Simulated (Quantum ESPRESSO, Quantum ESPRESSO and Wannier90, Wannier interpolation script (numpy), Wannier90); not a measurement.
**1T NiSe2 monolayer: intrinsic spin Hall effect**

How well does 1T NiSe2 monolayer turn a charge current into a spin current?

Calculated with Quantum ESPRESSO and Wannier90; PBE, plane waves, spinors with spin–orbit coupling; Wannier interpolation.

## 1. The starting structure

The cell holds 3 atoms: 1 Ni and 2 Se. Its edges and angles: a = 3.348 Å, b = 3.348 Å, c = 15.820 Å, α = 90.0°, β = 90.0°, γ = 120.0°. own sheet built from covalent radii, 13 A of vacuum; start for a relaxation. Vacuum lies along c.

Coordinates:

```cif
data_structure
_symmetry_space_group_name_H-M 'P 1'
_symmetry_Int_Tables_number 1
_cell_length_a 3.3477
_cell_length_b 3.3477
_cell_length_c 15.8200
_cell_angle_alpha 90.000
_cell_angle_beta 90.000
_cell_angle_gamma 120.000
_cell_volume 153.54
loop_
_atom_site_label
_atom_site_type_symbol
_atom_site_fract_x
_atom_site_fract_y
_atom_site_fract_z
_atom_site_occupancy
Ni1 Ni 0.00000 0.00000 0.50000 1
Se2 Se 0.33333 0.66667 0.58899 1
Se3 Se 0.66667 0.33333 0.41101 1
```

 

## 2. Coarse relaxation

The built sheet is only a guess, so atoms and in-plane cell are relaxed first, cheaply: no spin–orbit coupling and a coarse mesh. The height of the cell is held.

relax.in reads:

```
&control
  calculation = 'vc-relax', prefix = 'w', outdir = './tmp', pseudo_dir = './pseudo', forc_conv_thr = 2e-03, etot_conv_thr = 1e-5, nstep = 45
/
&system
  ibrav = 0, nat = 3, ntyp = 2
  ecutwfc = 88
  occupations = 'smearing', smearing = 'fd', degauss = 0.003675
/
&electrons
  conv_thr = 1e-09, mixing_beta = 0.4, electron_maxstep = 100
/
&ions
/
&cell
  cell_dofree = '2Dxy', press_conv_thr = 2.0
/
CELL_PARAMETERS angstrom
 3.3476800000 0.0000000000 0.0000000000
 -1.6738400000 2.8991760000 0.0000000000
 0.0000000000 0.0000000000 15.8200000000
ATOMIC_SPECIES
 Ni 1.0 Ni.upf
 Se 1.0 Se.upf
ATOMIC_POSITIONS crystal
 Ni 0.0000000000 0.0000000000 0.5000000000
 Se 0.3333333300 0.6666666700 0.5889949700
 Se 0.6666666700 0.3333333300 0.4110050300
K_POINTS automatic
 6 6 1 0 0 0
```

The run is started by

```
$ OMP_NUM_THREADS=1 mpirun -n 4 pw.x -nk 4 -in relax.in > relax.out
```

Output:

```text
[excerpt: banner, timings and solver notes left out]
Program PWSCF v.7.5 starts
     bravais-lattice index     =            0
     lattice parameter (alat)  =       6.3262  a.u.
     unit-cell volume          =    1036.1475 (a.u.)^3
     number of atoms/cell      =            3
     number of atomic types    =            2
     number of electrons       =        50.00
     number of Kohn-Sham states=           30
[...]
Called by electrons:
     Called by c_bands:
     Called by *egterg:
     Called by h_psi:
                                        0.00s GPU  (    1161 calls)
     General routines
     Parallel routines
=------------------------------------------------------------------------------=
   JOB DONE.
=------------------------------------------------------------------------------=
=------------------------------------------------------------------------------=
   JOB DONE.
=------------------------------------------------------------------------------=
[key lines of the parts left out:]
!    total energy              =    -820.57296851 Ry
the Fermi energy is     0.8063 ev
convergence has been achieved in  13 iterations
```

It took 3 min on 4 MPI ranks of Arm Neoverse V2, shared host; 12 min of CPU time.

Over 14 geometries the lattice constant goes from 3.348 to 3.494 Å and the thickness between the outer atoms from 2.82 to 2.52 Å; the total force ends at 0.003 eV/Å.

## 3. Relaxation

A finer mesh and a tighter force limit finish the relaxation; a new start also renews the basis for the changed cell.

relax.in reads:

```
&control
  calculation = 'vc-relax', prefix = 'w', outdir = './tmp', pseudo_dir = './pseudo', forc_conv_thr = 4e-04, etot_conv_thr = 1e-5, nstep = 45
/
&system
  ibrav = 0, nat = 3, ntyp = 2
  ecutwfc = 88
  occupations = 'smearing', smearing = 'fd', degauss = 0.003675
/
&electrons
  conv_thr = 1e-09, mixing_beta = 0.4, electron_maxstep = 100
/
&ions
/
&cell
  cell_dofree = '2Dxy', press_conv_thr = 0.5
/
CELL_PARAMETERS angstrom
 3.4935932689 0.0000000000 0.0000000000
 -1.7467966345 3.0255405214 0.0000000000
 0.0000000000 0.0000000000 15.8200000000
ATOMIC_SPECIES
 Ni 1.0 Ni.upf
 Se 1.0 Se.upf
ATOMIC_POSITIONS crystal
 Ni 0.0000000000 0.0000000000 0.5000000000
 Se 0.3333333333 0.6666666667 0.5796709608
 Se 0.6666666667 0.3333333333 0.4203290392
K_POINTS automatic
 7 7 1 0 0 0
```

Output:

```text
[excerpt: banner, timings and solver notes left out]
[banner, memory and clock lines left out]
     bravais-lattice index     =            0
     lattice parameter (alat)  =       6.6019  a.u.
     unit-cell volume          =    1128.4398 (a.u.)^3
     number of atoms/cell      =            3
     number of atomic types    =            2
     number of electrons       =        50.00
     number of Kohn-Sham states=           30
[...]
total   stress  (Ry/bohr**3)                   (kbar)     P=       -0.20
   0.00000381   0.00000000   0.00000000            0.56        0.00        0.00
   0.00000000   0.00000381   0.00000000            0.00        0.56        0.00
   0.00000000   0.00000000  -0.00001180            0.00        0.00       -1.74
     XML data file, charge density, pseudopotentials, collected wavefunctions
                                        0.00s GPU  (     740 calls)
                                        0.00s GPU  (     740 calls)
[key lines of the parts left out:]
!    total energy              =    -820.57567396 Ry
the Fermi energy is     0.6073 ev
convergence has been achieved in  14 iterations
```

The job ended after 2 min (4 MPI ranks; 7.9 min of CPU time).

Over 9 geometries the lattice constant goes from 3.494 to 3.527 Å and the thickness between the outer atoms from 2.52 to 2.49 Å; the total force ends at 0.0041 eV/Å.

## 4. The state with spin–orbit coupling

Without spin–orbit coupling the spin Hall conductivity of a non-magnetic crystal vanishes, so the run uses two-component states. It also sets the energy scale for the windows of the Wannier step.

scf.in reads:

```
&control
  calculation = 'scf', prefix = 'w', outdir = './tmp', pseudo_dir = './pseudo'
/
&system
  ibrav = 0, nat = 3, ntyp = 2
  ecutwfc = 83
  occupations = 'smearing', smearing = 'fd', degauss = 0.003675
  nbnd = 59
  noncolin = .true., lspinorb = .true.
/
&electrons
  conv_thr = 1e-09, mixing_beta = 0.4, mixing_mode = 'plain', electron_maxstep = 100
/
CELL_PARAMETERS angstrom
 3.52680105 0.00000000 0.00000000
 -1.76340053 3.05429931 0.00000000
 0.00000000 0.00000000 15.82000000
ATOMIC_SPECIES
 Ni 1.0 Ni.upf
 Se 1.0 Se.upf
ATOMIC_POSITIONS crystal
 Ni 0.00000000 -0.00000000 0.50000000
 Se 0.33333333 0.66666667 0.57867505
 Se 0.66666667 0.33333333 0.42132495
K_POINTS automatic
 7 7 1 0 0 0
```

The run is started by

```
$ OMP_NUM_THREADS=1 mpirun -n 4 pw.x -nk 4 -in scf.in > scf.out
```

Output:

```text
[excerpt: banner, timings and solver notes left out]
[banner, memory and clock lines left out]
     bravais-lattice index     =            0
     lattice parameter (alat)  =       6.6647  a.u.
     unit-cell volume          =    1149.9942 (a.u.)^3
     number of atoms/cell      =            3
     number of atomic types    =            2
     number of electrons       =        50.00
     number of Kohn-Sham states=           59
     kinetic-energy cutoff     =      83.0000  Ry
     charge density cutoff     =     332.0000  Ry
     scf convergence threshold =      1.0E-09
     mixing beta               =       0.4000
     number of iterations used =            8  plain     mixing
     Exchange-correlation= PBE
                           (   1   4   3   4   0   0   0)
     Non magnetic calculation with spin-orbit
     celldm(1)=   6.664688  celldm(2)=   0.000000  celldm(3)=   0.000000
     celldm(4)=   0.000000  celldm(5)=   0.000000  celldm(6)=   0.000000
     crystal axes: (cart. coord. in units of alat)
               a(1) = (   1.000000   0.000000   0.000000 )
               a(2) = (  -0.500000   0.866025   0.000000 )
               a(3) = (   0.000000   0.000000   4.485651 )
     reciprocal axes: (cart. coord. in units 2 pi/alat)
               b(1) = (  1.000000  0.577350 -0.000000 )
               b(2) = (  0.000000  1.154701  0.000000 )
               b(3) = (  0.000000 -0.000000  0.222933 )
     PseudoPot. # 1 for Ni read from file:
     ./pseudo/Ni.upf
     Pseudo is Norm-conserving + core correction, Zval = 18.0
     Generated using ONCVPSP code by D. R. Hamann
     PseudoPot. # 2 for Se read from file:
     ./pseudo/Se.upf
     Pseudo is Norm-conserving + core correction, Zval = 16.0
     Generated using ONCVPSP code by D. R. Hamann
     atomic species   valence    mass     pseudopotential
     Ni               18.00     1.00000     Ni( 1.00)
     Se               16.00     1.00000     Se( 1.00)
     12 Sym. Ops., with inversion, found
   Cartesian axes
     site n.     atom                  positions (alat units)
         1        Ni     tau(   1) = (   0.0000000   0.0000000   2.2428257  )
         2        Se     tau(   2) = (  -0.0000000   0.5773503   2.5957345  )
         3        Se     tau(   3) = (   0.5000000   0.2886751   1.8899168  )
     number of k points=     8  Fermi-Dirac smearing, width (Ry)=  0.0037
                       cart. coord. in units 2pi/alat
        k(    1) = (   0.0000000   0.0000000   0.0000000), wk =   0.0204082
[... cut ...]
   -48.0482 -48.0482 -48.0477 -48.0477 -48.0301 -48.0301 -48.0289 -48.0289
   -47.1578 -47.1578 -47.1578 -47.1578 -47.1431 -47.1431 -47.1414 -47.1414
   -47.1342 -47.1342 -47.1334 -47.1334 -13.7114 -13.7114 -12.1960 -12.1960
    -4.2417  -4.2417  -4.0599  -4.0599  -3.4761  -3.4761  -2.9059  -2.9059
    -2.4727  -2.4727  -1.5989  -1.5989  -0.7869  -0.7869  -0.6817  -0.6817
     0.0613   0.0613   1.1508   1.1508   1.2368   1.2368   5.8131   5.8131
     5.9904   5.9904   7.0943
          k = 0.1429 0.4124 0.0000 ( 14684 PWs)   bands (ev):
  -103.4983-103.4983 -65.3479 -65.3479 -63.1610 -63.1610 -63.1367 -63.1367
   -48.0478 -48.0478 -48.0476 -48.0476 -48.0297 -48.0297 -48.0291 -48.0291
   -47.1575 -47.1575 -47.1574 -47.1574 -47.1427 -47.1427 -47.1418 -47.1418
   -47.1338 -47.1338 -47.1334 -47.1334 -13.0150 -13.0150 -12.0846 -12.0846
    -4.9260  -4.9260  -4.3043  -4.3043  -3.4119  -3.4119  -3.0938  -3.0938
    -2.7417  -2.7417  -1.6488  -1.6488  -1.5228  -1.5228  -1.2469  -1.2469
    -0.5671  -0.5671   0.9707   0.9707   1.4905   1.4905   6.0230   6.0231
     6.8316   6.8318   7.1801
          k = 0.1429 0.5774 0.0000 ( 14690 PWs)   bands (ev):
  -103.4983-103.4983 -65.3481 -65.3481 -63.1613 -63.1613 -63.1368 -63.1368
   -48.0477 -48.0477 -48.0476 -48.0476 -48.0295 -48.0295 -48.0293 -48.0293
   -47.1574 -47.1574 -47.1572 -47.1572 -47.1425 -47.1425 -47.1421 -47.1421
   -47.1336 -47.1336 -47.1334 -47.1334 -12.5019 -12.5019 -12.1845 -12.1845
    -5.5407  -5.5407  -4.3284  -4.3284  -3.3162  -3.3162  -3.1516  -3.1516
    -2.6258  -2.6258  -1.9075  -1.9075  -1.6819  -1.6819  -1.2795  -1.2795
    -1.0963  -1.0963   1.2029   1.2029   1.4030   1.4030   5.7644   5.7644
     7.5883   7.5884   7.8611
          k = 0.2857 0.4949 0.0000 ( 14640 PWs)   bands (ev):
  -103.4982-103.4982 -65.3480 -65.3480 -63.1613 -63.1613 -63.1367 -63.1367
   -48.0476 -48.0476 -48.0476 -48.0476 -48.0295 -48.0295 -48.0293 -48.0293
   -47.1573 -47.1573 -47.1572 -47.1572 -47.1425 -47.1425 -47.1422 -47.1422
   -47.1336 -47.1336 -47.1334 -47.1334 -12.4573 -12.4573 -12.1187 -12.1187
    -5.0485  -5.0485  -4.5271  -4.5271  -4.0911  -4.0911  -2.8827  -2.8827
    -2.7250  -2.7250  -2.1685  -2.1685  -1.7041  -1.7041  -1.2512  -1.2512
    -0.9155  -0.9155   0.7799   0.7799   1.2879   1.2879   6.6070   6.6070
     7.4088   7.4088   8.8484
     the Fermi energy is     0.6568 ev
!    total energy              =    -820.44064265 Ry
     estimated scf accuracy    <          5.0E-11 Ry
     smearing contrib. (-TS)   =      -0.00044351 Ry
     internal energy E=F+TS    =    -820.44019913 Ry
     The total energy is F=E-TS. E is the sum of the following terms:
     one-electron contribution =   -2815.18818134 Ry
     hartree contribution      =    1403.61993441 Ry
     xc contribution           =    -139.58395256 Ry
     ewald contribution        =     730.71200036 Ry
     convergence has been achieved in  12 iterations
     XML data file, charge density, pseudopotentials, collected wavefunctions
                                        0.00s GPU  (     130 calls)
                                        0.00s GPU  (     130 calls)
```

The job ended after 67 s (4 MPI ranks).

Read from the output:

- Fermi energy: 0.6568 eV

The run, held to time reversal, converged; its Fermi energy lies at 0.66 eV on this program's zero.

## 5. Reference path

A path that lies mostly off the mesh serves as the test of the interpolation.

bands.in reads:

```
&control
  calculation = 'bands', prefix = 'w', outdir = './tmp', pseudo_dir = './pseudo', verbosity = 'low'
/
&system
  ibrav = 0, nat = 3, ntyp = 2
  ecutwfc = 83
  occupations = 'smearing', smearing = 'fd', degauss = 0.003675
  nbnd = 59
  noncolin = .true., lspinorb = .true.
/
&electrons
  conv_thr = 1e-09, mixing_beta = 0.4, mixing_mode = 'plain', electron_maxstep = 100, diago_full_acc = .true.
/
CELL_PARAMETERS angstrom
 3.52680105 0.00000000 0.00000000
 -1.76340053 3.05429931 0.00000000
 0.00000000 0.00000000 15.82000000
ATOMIC_SPECIES
 Ni 1.0 Ni.upf
 Se 1.0 Se.upf
ATOMIC_POSITIONS crystal
 Ni 0.00000000 -0.00000000 0.50000000
 Se 0.33333333 0.66666667 0.57867505
 Se 0.66666667 0.33333333 0.42132495
K_POINTS crystal_b
4
 0.00000000 0.00000000 0.00000000 10
 0.50000000 0.00000000 0.00000000 10
 0.33333333 0.33333333 0.00000000 10
 0.00000000 0.00000000 0.00000000 10
```

The run is started by

```
$ OMP_NUM_THREADS=1 mpirun -n 4 pw.x -nk 4 -in bands.in > bands.out
```

Output:

```text
[excerpt: banner, timings and solver notes left out]
[banner, memory and clock lines left out]
     bravais-lattice index     =            0
     lattice parameter (alat)  =       6.6647  a.u.
     unit-cell volume          =    1149.9942 (a.u.)^3
     number of atoms/cell      =            3
     number of atomic types    =            2
     number of electrons       =        50.00
     number of Kohn-Sham states=           59
     kinetic-energy cutoff     =      83.0000  Ry
     charge density cutoff     =     332.0000  Ry
     Exchange-correlation= PBE
[...]
-48.0487 -48.0487 -48.0479 -48.0479 -48.0305 -48.0305 -48.0287 -48.0287
   -47.1584 -47.1584 -47.1581 -47.1581 -47.1435 -47.1435 -47.1409 -47.1409
   -47.1347 -47.1347 -47.1334 -47.1334 -14.3635 -14.3635 -12.4257 -12.4257
    -4.5666  -4.5666  -3.6172  -3.6172  -3.5942  -3.5942  -1.9524  -1.9524
    -1.9256  -1.9256  -1.0887  -1.0887  -0.4779  -0.4779   0.3774   0.3774
     0.6702   0.6702   1.9630   1.9630   2.1491   2.1491   4.7440   4.7440
     5.2943   5.2943   5.9769
     XML data file, pseudopotentials, collected wavefunctions
                                        0.00s GPU  (     448 calls)
                                        0.00s GPU  (     448 calls)
```

It took 3 min on 4 MPI ranks; 12 min of CPU time.

## 6. States on the Wannier mesh

This interface needs every point of a uniform mesh, without symmetry, and many empty states for the outer window.

nscf.in reads:

```
&control
  calculation = 'nscf', prefix = 'w', outdir = './tmp', pseudo_dir = './pseudo', verbosity = 'low'
/
&system
  ibrav = 0, nat = 3, ntyp = 2
  ecutwfc = 83
  occupations = 'smearing', smearing = 'fd', degauss = 0.003675
  nbnd = 122
  noncolin = .true., lspinorb = .true.
  nosym = .true., noinv = .true.
/
&electrons
  conv_thr = 1e-09, mixing_beta = 0.4, mixing_mode = 'plain', electron_maxstep = 100, diago_full_acc = .true.
/
CELL_PARAMETERS angstrom
 3.52680105 0.00000000 0.00000000
 -1.76340053 3.05429931 0.00000000
 0.00000000 0.00000000 15.82000000
ATOMIC_SPECIES
 Ni 1.0 Ni.upf
 Se 1.0 Se.upf
ATOMIC_POSITIONS crystal
 Ni 0.00000000 -0.00000000 0.50000000
 Se 0.33333333 0.66666667 0.57867505
 Se 0.66666667 0.33333333 0.42132495
K_POINTS crystal
25
 0.0000000000 0.0000000000 0.0000000000 0.04000000
 0.0000000000 0.2000000000 0.0000000000 0.04000000
 0.0000000000 0.4000000000 0.0000000000 0.04000000
 ... (the rest of the uniform mesh)
```

The run is started by

```
$ OMP_NUM_THREADS=1 mpirun -n 4 pw.x -nk 4 -in nscf.in > nscf.out
```

Output:

```text
[excerpt: banner, timings and solver notes left out]
[banner, memory and clock lines left out]
     bravais-lattice index     =            0
     lattice parameter (alat)  =       6.6647  a.u.
     unit-cell volume          =    1149.9942 (a.u.)^3
     number of atoms/cell      =            3
     number of atomic types    =            2
     number of electrons       =        50.00
     number of Kohn-Sham states=          122
     kinetic-energy cutoff     =      83.0000  Ry
     charge density cutoff     =     332.0000  Ry
[...]
14.6819  14.6819  15.1081  15.1081  15.5728  15.5728  16.1420  16.1420
    16.6107  16.6107  17.0563  17.0563  17.2099  17.2099  18.0537  18.0537
    18.5856  18.5856  18.6809  18.6809  19.0661  19.0661  19.4202  19.4202
    20.1068  20.1068  20.6703  20.6703  20.7497  20.7497  21.6231  21.6231
    22.4631  22.4631
     the Fermi energy is     0.5908 ev
     (compare with:     0.6568 eV, computed in scf)
     XML data file, pseudopotentials, collected wavefunctions
                                        0.00s GPU  (     460 calls)
                                        0.00s GPU  (     460 calls)
```

Run time: 8.8 min. Hardware: 4 MPI ranks.

## 7. The interface to Wannier90

Overlaps between neighbouring points give spreads and the position operator; the spin matrices serve the spin current.

pw2wan.in reads:

```
&inputpp
  outdir = './tmp', prefix = 'w', seedname = 'w'
  write_mmn = .true., write_amn = .true., write_spn = .true., spn_formatted = .true.
/
```

The run is started by

```
$ OMP_NUM_THREADS=1 mpirun -n 4 pw2wannier90.x -in pw2wan.in > pw2wannier90.out
```

Output:

```text
[excerpt: banner, timings and solver notes left out]
[banner, memory and clock lines left out]
     Reading nscf_save data
     ./tmp/w.save/
     IMPORTANT: XC functional enforced from input :
     Exchange-correlation= PBE
                           (   1   4   3   4   0   0   0)
     Any further DFT definition will be discarded
     Please, verify this is what you really want
     Reading collected, re-writing distributed wavefunctions
      Spin CASE ( non-collinear )
  Wannier mode is: standalone
  -----------------
  *** Reading nnkp
  -----------------
[...]
0.000000    0.000000    2.242826  2  1  1    1.000000
[... cut ...]
  *** Compute  A projections
  Number of local k points =       25
  AMN calculated
  ---------------
  *** Compute  M
  ---------------
  Number of local k points =       25
  MMN calculated
  ------------------
  *** Compute  Spin
  ------------------
  Number of local k points =       25
  SPIN calculated
  *** Orbital terms are not computed
  *** SHC terms are not computed
  ----------------
  *** Write bands
  ----------------
  *** Plot info is not printed
  *** Parity info is not printed
  ------------
  *** Stop pp
  ------------
     Internal routines:
     Internal routines:
```

Wall time 53 s (4 MPI ranks); 3.5 min of CPU time.

[end of part 1 of 3]

[Logs and program files are shortened in this print: banners, set-up blocks, solver, clock and traceback lines can be left out without a mark of their own.]

[Logs are printed without paths, hosts, clocks, repeated set-up lines and the standing remarks that a program may print on its own settings, such as how far it seeks lower states.]

[Hosts, paths, dates, database ids (printed as entryN), source tags and the programs' standing remarks are cut or masked in the printed files.]

[Where a cell is said to come from a database of computed structures, the database is the Materials Project.]

[Lattice constants of own cells that a recipe calls measured were typed without a cited source.]
